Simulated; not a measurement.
# Calculated records

## AlSnPb, from a guessed structure to a relaxed one

It takes space group P-6m2 (No. 187, hexagonal). The conventional cell has a = 4.660 Å, b = 4.660 Å, c = 4.222 Å, α = 90.00°, β = 90.00°, γ = 120.00°. Nearest to Pb lie 6 Sn at 3.42 Å and 6 Al at 3.42 Å. Nearest to Sn lie 3 Al at 2.69 Å and 6 Pb at 3.42 Å. Nearest to Al lie 3 Sn at 2.69 Å and 6 Pb at 3.42 Å. Farther neighbours are not listed.

```xyz
3
Lattice="4.6598 0.0000 0.0000 -2.3299 4.0355 0.0000 0.0000 0.0000 4.2224" Properties=species:S:1:pos:R:3 pbc="T T T"
Pb    0.0000    0.0000    0.0000
Sn    0.0000    2.6903    2.1112
Al    2.3299    1.3452    2.1112
```

```
method               : DFT, PBEsol, plane-wave PAW, files of the set soft_1, scalar-relativistic, no spin, cell and ions relaxed at zero pressure; PAW set soft_1
program              : unnamed code
settings             : cutoff 420 eV, 7×7×6 k-mesh, Fermi-Dirac occupations, smearing width 0.05 eV, PAW set soft 1
cost                 : 1 run, 12 s in all on 4 threads of Arm Neoverse V2, shared host (the runs of this entry)
notes                : Spin-orbit coupling is left out, which can matter for elements this heavy.
space group, relaxed : P-6m2
conventional cell    : a = 4.660, b = 4.660, c = 4.222 Å; α = 90.0°, β = 90.0°, γ = 120.0°
volume per atom      : 26.47 Å³ (guess 23.26)
```

AlSnPb relaxes to P-6m2 with a = 4.660, b = 4.660 and c = 4.222 Å. The guessed volume was 12 % too small.

### A hypothetical structure for Ba3Tl2Pb2

It takes space group Immm (No. 71, orthorhombic). Conventional cell: a = 4.855 Å, b = 5.136 Å, c = 21.630 Å, α = 90.00°, β = 90.00°, γ = 90.00°. Nearest to Pb lie 2 Tl at 3.00 Å and 7 Ba at 3.61 to 4.10 Å. Tl has 1 Tl at 2.85 Å and 2 Pb at 3.00 Å and 6 Ba at 3.60 to 3.81 Å nearest. Nearest to Ba lie 2 Tl at 3.60 Å and 5 Pb at 3.61 to 3.67 Å. Nearest to Ba lie 8 Tl at 3.81 Å and 4 Pb at 4.10 Å. Farther neighbours are not listed.

```
Pb Tl Ba
1.0
    -2.42758    2.56785   10.81475
     2.42758   -2.56785   10.81475
     2.42758    2.56785  -10.81475
Pb Tl Ba
2 2 3
Cartesian
  0.0000 0.0000 7.6248
  0.0000 0.0000 14.0047
  2.4276 0.0000 9.3913
  0.0000 2.5678 1.4234
  0.0000 0.0000 3.9516
  0.0000 0.0000 17.6779
  2.4276 0.0000 0.0000
```

```
method               : DFT, PBEsol, plane-wave PAW, files of the set soft_1, scalar-relativistic, no spin, cell and ions relaxed at zero pressure; PAW set soft_1
program              : unnamed code
settings             : cutoff 420 eV, 8×8×8 k-mesh, Fermi-Dirac occupations, smearing width 0.05 eV, PAW set soft 1
cost                 : 1 run, 1.9 min in all on 4 threads of Arm Neoverse V2, shared host (the runs of this entry)
notes                : Spin-orbit coupling is left out, which can matter for elements this heavy.
space group, relaxed : Immm
conventional cell    : a = 4.855, b = 5.136, c = 21.630 Å; α = 90.0°, β = 90.0°, γ = 90.0°
volume per atom      : 38.52 Å³ (guess 38.67)
```

Ba3Tl2Pb2 relaxes to Immm with a = 4.855, b = 5.136 and c = 21.630 Å. The guessed volume was near the relaxed one.

[Logs are printed without paths, hosts, clocks, repeated set-up lines and the standing remarks that a program may print on its own settings, such as how far it seeks lower states.]

[Hosts, paths, dates, database ids (printed as entryN), source tags and the programs' standing remarks are cut or masked in the printed files.]
